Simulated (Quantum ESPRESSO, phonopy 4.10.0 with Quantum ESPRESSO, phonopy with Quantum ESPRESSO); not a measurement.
# C, 3 layers: zone-centre modes from displaced atoms, part 2 of 2

Is this structure of C, 3 layers stable at the zone centre?

Quantum ESPRESSO 7.5; DFT PBE+D3(BJ), plane waves, GBRV ultrasoft pseudopotentials (first level; the others are named where they enter).

So far, highest optical zone-centre mode (no LO-TO term) (cm⁻¹): step 4 (from forces to phonons, Quantum ESPRESSO PBE+D3(BJ) (own …) 1552; step 7 (LDA GBRV ultrasoft, another cell, X LDA) 1594.

### 8. Side by side: Quantum ESPRESSO PBE+D3(BJ) GBRV ultrasoft 45 (own cell) and Quantum ESPRESSO LDA GBRV ultrasoft 45 (own cell)

Modes are matched by rank at each shared wavevector, so modes of unlike symmetry can be paired where their order differs.

Numbers from this step:

* root-mean-square difference: 26.74 cm⁻¹
* largest difference: 41.98 cm⁻¹

The 12 of 15 modes that differ most. Frequencies side by side:

```csv
q (reciprocal lattice),mode,Quantum ESPRESSO PBE+D3(BJ) GBRV ultrasoft 45 (own cell) (cm⁻¹),Quantum ESPRESSO LDA GBRV ultrasoft 45 (own cell) (cm⁻¹)
0 0 0,4,15.11,16.7
0 0 0,6,28.27,33.12
0 0 0,7,28.27,33.12
0 0 0,10,870.6,888.4
0 0 0,11,873.5,894.6
0 0 0,12,874.1,895.1
0 0 0,13,1531,1569
0 0 0,14,1531,1569
0 0 0,15,1531,1569
0 0 0,16,1531,1569
0 0 0,17,1552,1594
0 0 0,18,1552,1594
```

The largest difference on the solved modes is 42.0 cm⁻¹, 2.7 % of the first level's highest frequency, between 1552 and 1594 cm⁻¹ as paired by rank.

### 9. The level's own cell, Quantum ESPRESSO PBEsol

A level has its own equilibrium cell, which is sought here; levels that aren't relaxed below take the first one's cell. Plane waves with GBRV ultrasoft potentials: the basis doesn't move with the atoms and converges with the cutoff.

The potential files change with the level, under the same file names as before.

This step: DFT PBEsol, plane waves, GBRV ultrasoft pseudopotentials (Quantum ESPRESSO 7.5).

Contents of relax.py:

```python
import os
import numpy as np
from ase.io import read, write
from ase.calculators.espresso import Espresso, EspressoProfile
from ase.constraints import FixSymmetry
from ase.optimize import BFGS
from ase.filters import FrechetCellFilter

def calculator(label):
    return Espresso(profile=EspressoProfile(command='mpirun -n 8 pw.x -nk 8', pseudo_dir=os.path.abspath('pseudo')), directory=label,
                    pseudopotentials={'C': 'C.upf'}, kpts=(12, 12, 1),
                    input_data=dict(ecutwfc=61.0, ecutrho=366.0, occupations='smearing', smearing='fd', degauss=0.00735, conv_thr=1e-10,
                                    mixing_beta=0.7, electron_maxstep=200, tprnfor=True, tstress=True, disk_io='none'))

atoms = read('POSCAR')
atoms.set_constraint(FixSymmetry(atoms, symprec=1e-3))
atoms.calc = calculator('relax')
opt = BFGS(FrechetCellFilter(atoms, mask=[1, 1, 0, 0, 0, 1]), trajectory='relax.traj')
if not opt.run(fmax=0.002, steps=80):
    raise RuntimeError('relaxation not converged')
print('cell', atoms.cell.cellpar().round(4), 'volume per atom', round(atoms.get_volume() / len(atoms), 4))
```

Contents of POSCAR:

```
C 
 1.0000000000000000
     1.2325901063201368   -2.1349086890532014    0.0000000000000000
     1.2325901063201368    2.1349086890532014    0.0000000000000000
     0.0000000000000000    0.0000000000000000   21.6999999999999993
 C  
   6
Direct
 -0.0000000000000000  0.0000000000000000  0.3431461000000000
  0.3333333333333333  0.6666666666666666  0.3431226000000000
 -0.0000000000000000  0.0000000000000000  0.5000000000000000
  0.6666666666666666  0.3333333333333333  0.5000000000000000
 -0.0000000000000000  0.0000000000000000  0.6568539000000000
  0.3333333333333333  0.6666666666666666  0.6568773999999999
```

On the command line:

```bash
> python relax.py
```

Output:

```text
[banners, grids, parts of the stress and lines that vanish by symmetry left out]
[clock times left out]
Step          Energy          fmax
BFGS:    0     -936.770277        0.164593
BFGS:    1     -936.770992        0.137921
[...]
BFGS:    8     -936.778087        0.002936
BFGS:    9     -936.778089        0.000477
cell [  2.4594   2.4594  21.7     90.      90.     120.    ] volume per atom 18.9447
```

Wall time 69 s (8 MPI ranks of Intel Xeon 6975P-C (Granite Rapids), shared host).

Step by step:

```csv
step,energy less that of the first step (eV),largest force (eV/Å),volume (Å³)
1,0.0000,0.0159,114.21
2,-0.0007,0.0157,114.12
3,-0.0024,0.0157,113.64
4,-0.0024,0.0155,113.65
5,-0.0055,0.0522,113.85
6,-0.0069,0.0549,113.82
7,-0.0077,0.0324,113.71
8,-0.0078,0.0107,113.67
9,-0.0078,0.0029,113.67
10,-0.0078,0.0005,113.67
```

```csv
cell as run,before,after,change
a (Å),2.465,2.459,-0.2 %
b (Å),2.465,2.459,-0.2 %
```

The atoms that moved most (Å, along periodic axes as changes of fractional coordinates times the final cell, across vacuum about the mean position):

```csv
atom,dx,dy,dz,length
C1,0.000,0.000,-0.220,0.220
C5,0.000,0.000,0.220,0.220
C6,0.000,0.000,0.220,0.220
C2,0.000,0.000,-0.220,0.220
```

Final coordinates:

```
C
1.0
     1.22969   -2.12988    0.00000
     1.22969    2.12988    0.00000
     0.00000    0.00000   21.70000
C
6
Cartesian
  0.0000 0.0000 7.2263
  1.2297 0.7100 7.2260
  0.0000 0.0000 10.8500
  1.2297 -0.7100 10.8500
  0.0000 0.0000 14.4737
  1.2297 0.7100 14.4740
```

Numbers from this step:

```yaml
area_per_atom: 0.873 Å²
```

The cutoff is raised for this step, since the stress converges more slowly than the forces and a low one would shrink the cell.

### 10. Displaced cells, Quantum ESPRESSO PBEsol (own cell)

Contents of forces.py:

```python
import os
import numpy as np
from ase.io import read, write
from ase.calculators.espresso import Espresso, EspressoProfile
from glob import glob

def calculator(label):
    return Espresso(profile=EspressoProfile(command='mpirun -n 8 pw.x -nk 8', pseudo_dir=os.path.abspath('pseudo')), directory=label,
                    pseudopotentials={'C': 'C.upf'}, kpts=(12, 12, 1),
                    input_data=dict(ecutwfc=45.0, ecutrho=270.0, occupations='smearing', smearing='fd', degauss=0.00735, conv_thr=1e-10,
                                    mixing_beta=0.7, electron_maxstep=200, tprnfor=True, tstress=False, disk_io='none'))

forces = []
for name in sorted(glob('POSCAR-*')):
    atoms = read(name, format='vasp')
    atoms.calc = calculator(name.replace('POSCAR', 'disp'))
    forces.append(atoms.get_forces())
    print(name, 'energy', round(atoms.get_potential_energy(), 6), 'eV  largest force', round(float(abs(forces[-1]).max()), 5), 'eV/A', flush=True)
np.save('forces.npy', np.array(forces))
```

Contents of POSCAR:

```
C 
 1.0000000000000000
     1.2296871188758809   -2.1298805673060159    0.0000000000000000
     1.2296871188758809    2.1298805673060159    0.0000000000000000
     0.0000000000000000    0.0000000000000000   21.6999999999999993
 C  
   6
Direct
 -0.0000000000000000  0.0000000000000000  0.3330090000000000
  0.3333333333333334  0.6666666666666666  0.3329968000000000
 -0.0000000000000000  0.0000000000000000  0.5000000000000000
  0.6666666666666666  0.3333333333333334  0.5000000000000000
 -0.0000000000000000  0.0000000000000000  0.6669910000000000
  0.3333333333333334  0.6666666666666666  0.6670032000000000
```

Contents of displace.py:

```python
import phonopy
from phonopy.interface.calculator import read_crystal_structure, write_supercells_with_displacements

cell, info = read_crystal_structure('POSCAR', interface_mode='vasp')
ph = phonopy.Phonopy(cell, supercell_matrix=[1, 1, 1], primitive_matrix='P')
ph.generate_displacements(distance=0.02, is_diagonal=False)
write_supercells_with_displacements('vasp', ph.supercell, ph.supercells_with_displacements)
ph.save('phonopy_disp.yaml')
print(len(ph.supercells_with_displacements), 'displaced supercells of', len(ph.supercell), 'atoms')
```

On the command line:

```bash
> python displace.py
> python forces.py
```

Output:

```text
[banners, grids, parts of the stress and lines that vanish by symmetry left out]
POSCAR-001 energy -936.756816 eV  largest force 0.92294 eV/A
POSCAR-002 energy -936.763899 eV  largest force 0.33883 eV/A
[...]
POSCAR-009 energy -936.756588 eV  largest force 0.9413 eV/A
POSCAR-010 energy -936.76389 eV  largest force 0.33914 eV/A
```

The job ended after 64 s (8 MPI ranks; 8 min of CPU time).

The largest force components lie between 0.34 and 0.94 eV/Å. The forces are taken at 45 Ry, well under the cutoff of the relaxation, so they carry a larger basis error.

### 11. Force constants by phonopy, Quantum ESPRESSO PBEsol (own cell)

Contents of phonons.py:

```python
import numpy as np
import phonopy

ph = phonopy.load('phonopy_disp.yaml', produce_fc=False, is_nac=False)
f = np.load('forces.npy')
ph.forces = f - f.mean(axis=1, keepdims=True)
ph.produce_force_constants()
ph.symmetrize_force_constants()
ph.run_qpoints([[0, 0, 0]])
print('THz', np.round(ph.qpoints.frequencies[0], 3))
ph.set_irreps([0, 0, 0], degeneracy_tolerance=0.05)
ph.show_irreps()
```

On the command line:

```bash
> python phonons.py
```

Output:

```text
THz [-0.    -0.    -0.     0.327  0.327  0.615  0.615  0.885  1.385 26.207
 26.282 26.287 46.243 46.243 46.245 46.245 46.694 46.694]

-------------------------------
  Irreducible representations
-------------------------------
q-point: [0. 0. 0.]
Point group: -6m2
Point group at q-point: -6m2

Original rotation matrices:

     1         2         3         4         5         6
 --------  --------  --------  --------  --------  --------
  1  0  0  -1  1  0   0 -1  0   1  0  0  -1  1  0   0 -1  0
  0  1  0  -1  0  0   1 -1  0   0  1  0  -1  0  0   1 -1  0
  0  0  1   0  0 -1   0  0  1   0  0 -1   0  0  1   0  0 -1

     7         8         9        10        11        12
 --------  --------  --------  --------  --------  --------
[...]
Transformation matrix:

 1.000  0.000  0.000
 0.000  1.000  0.000
 0.000  0.000  1.000

Rotation matrices after transformation matrix:

     E        S3        C3        sgh       C3        S3
 --------  --------  --------  --------  --------  --------
[...]
C'2       sgv       C'2       sgv       C'2       sgv
 --------  --------  --------  --------  --------  --------
[...]
-1  0  0   1 -1  0   0  1  0  -1  0  0   1 -1  0   0  1  0
  0  0 -1   0  0  1   0  0 -1   0  0  1   0  0 -1   0  0  1

Character table:

  1 (  -0.000): Not found. Try adjusting tolerance value in IRREPS.
    ( 3,   0.0) ( 2, 180.0) ( 0,   0.0) ( 1,   0.0) ( 0,   0.0) ( 2, 180.0)
    ( 1, 180.0) ( 1,   0.0) ( 1, 180.0) ( 1,   0.0) ( 1, 180.0) ( 1,   0.0)

  4 (   0.327): E''
    ( 2,   0.0) ( 1,   0.0) ( 1, 180.0) ( 2, 180.0) ( 1, 180.0) ( 1,   0.0)
[...]
6 (   0.615): E'
[...]
8 (   0.885): A1'
[...]
9 (   1.385): A2''
[...]
10 (  26.207): A2''
[...]
11 (  26.282): Not found. Try adjusting tolerance value in IRREPS.
[...]
13 (  46.243): Not found. Try adjusting tolerance value in IRREPS.
[...]
17 (  46.694): E'
    ( 2,   0.0) ( 1, 180.0) ( 1, 180.0) ( 2,   0.0) ( 1, 180.0) ( 1, 180.0)
    ( 0,   0.0) ( 0,   0.0) ( 0,   0.0) ( 0,   0.0) ( 0,   0.0) ( 0,   0.0)
```

Worked out from the results:

```
highest optical zone-centre mode (no LO-TO term) : 1558 cm⁻¹
lowest optical zone-centre mode                  : 10.9 cm⁻¹
```

No LO-TO term; unit eigenvectors of the mass-weighted matrix. Modes at Γ:

```csv
mode,frequency (cm⁻¹)
1,0.0
2,0.0
3,0.0
4,10.9
5,10.9
6,20.5
7,20.5
8,29.5
9,46.2
10,874.2
11,876.7
12,876.8
13,1542.5
14,1542.5
15,1542.5
16,1542.5
17,1557.5
18,1557.5
```

The highest optical mode goes from 1552 cm⁻¹ in the first level to 1558 cm⁻¹, in a cell 0.5 % smaller, which alone would push it that way. The 6 lowest optical modes, in which whole layers slide or breathe, lie at 11, 21, 30 and 46 cm⁻¹.

### 12. The two compared: Quantum ESPRESSO PBE+D3(BJ) GBRV ultrasoft 45 (own cell) and Quantum ESPRESSO PBEsol GBRV ultrasoft 45 (own cell)

Modes are paired by rank here, not by symmetry.

Numbers from this step:

```
root-mean-square difference : 16.69 cm⁻¹
largest difference          : 50.87 cm⁻¹
```

The 12 of 15 modes that differ most. Frequencies side by side:

```csv
q (reciprocal lattice),mode,Quantum ESPRESSO PBE+D3(BJ) GBRV ultrasoft 45 (own cell) (cm⁻¹),Quantum ESPRESSO PBEsol GBRV ultrasoft 45 (own cell) (cm⁻¹)
0 0 0,4,15.11,10.9
0 0 0,5,15.11,10.9
0 0 0,6,28.27,20.52
0 0 0,7,28.27,20.52
0 0 0,8,57.43,29.54
0 0 0,9,97.07,46.2
0 0 0,13,1531,1542
0 0 0,14,1531,1542
0 0 0,15,1531,1543
0 0 0,16,1531,1543
0 0 0,17,1552,1558
0 0 0,18,1552,1558
```

The largest difference on the solved modes is 50.9 cm⁻¹, 3.3 % of the first level's highest frequency, between 97 and 46 cm⁻¹ as paired by rank.

### 13. All levels side by side

Results and cost are set side by side.

Optical modes at the zone centre, no LO-TO term; the CPU times of displaced-cell rows hold their relaxation where they had one. Levels:

```csv
level,volume (Å³/atom),highest (cm⁻¹),median (cm⁻¹),lowest optical (cm⁻¹),imaginary modes,CPU time (s)
Quantum ESPRESSO PBE+D3(BJ) GBRV ultrasoft 45 (own cell),19.03,1552,873.5,15.1,0,1222
Quantum ESPRESSO LDA GBRV ultrasoft 45 (own cell),18.71,1594,894.6,16.7,0,1012
Quantum ESPRESSO PBEsol GBRV ultrasoft 45 (own cell),18.95,1558,876.7,10.9,0,1009
```

The highest mode spans 1551.9 to 1593.9 cm⁻¹ over the rows.

### 14. Results

```
space group after relaxation                                                              : P-6m2
highest and lowest optical mode, Quantum ESPRESSO PBE+D3(BJ) GBRV ultrasoft 45 (own cell) : 1552 and 15 cm⁻¹
highest and lowest optical mode, Quantum ESPRESSO LDA GBRV ultrasoft 45 (own cell)        : 1594 and 17 cm⁻¹
highest and lowest optical mode, Quantum ESPRESSO PBEsol GBRV ultrasoft 45 (own cell)     : 1558 and 11 cm⁻¹
highest optical zone-centre mode (no LO-TO term) (first level)                            : 1552 cm⁻¹
```

In words: With Quantum ESPRESSO PBE+D3(BJ) the optical modes of C at the zone centre run from 15 to 1552 cm⁻¹, so it is stable at Γ. Each in its own relaxed cell, Quantum ESPRESSO PBEsol GBRV ultrasoft 45 misses Quantum ESPRESSO PBE+D3(BJ) GBRV ultrasoft 45 by 1.1 %, and Quantum ESPRESSO LDA GBRV ultrasoft 45, the farthest, misses it by 1.7 % of its highest frequency (root mean square). The rigid-layer modes lie at 15, 28, 57 and 97 cm⁻¹ with PBE+D3(BJ); 17, 33, 58 and 97 cm⁻¹ with LDA; 11, 21, 30 and 46 cm⁻¹ with PBEsol. Quantum ESPRESSO LDA GBRV ultrasoft 45 (own cell) and Quantum ESPRESSO PBEsol GBRV ultrasoft 45 (own cell) stand 1.7 % apart by the same measure. Where modes are paired by rank, a crossing of modes can hide larger changes than these shares show. No row of the table has an imaginary mode at the zone centre; other wavevectors were not solved. These are harmonic frequencies at zero temperature: anharmonic shifts and linewidths and thermal expansion are left out. The sheet is repeated along c with vacuum between and no cut of the Coulomb interaction. In a metal the frequencies hang on the k mesh and the smearing, most of all near Kohn anomalies. The slab follows the bulk's usual stacking. Volumes include the vacuum, so their changes are changes of area. Without a dispersion term the binding between layers is left to the functional's own error: LDA binds by chance, gradient-corrected functionals hardly bind.

[Host names and launcher messages were left out of these logs when they were recorded.]

[Logs are printed without paths, hosts, clocks, repeated set-up lines and the standing remarks that a program may print on its own settings, such as how far it seeks lower states.]

[Hosts, paths, dates, database ids (printed as entryN), source tags and the programs' standing remarks are cut or masked in the printed files.]
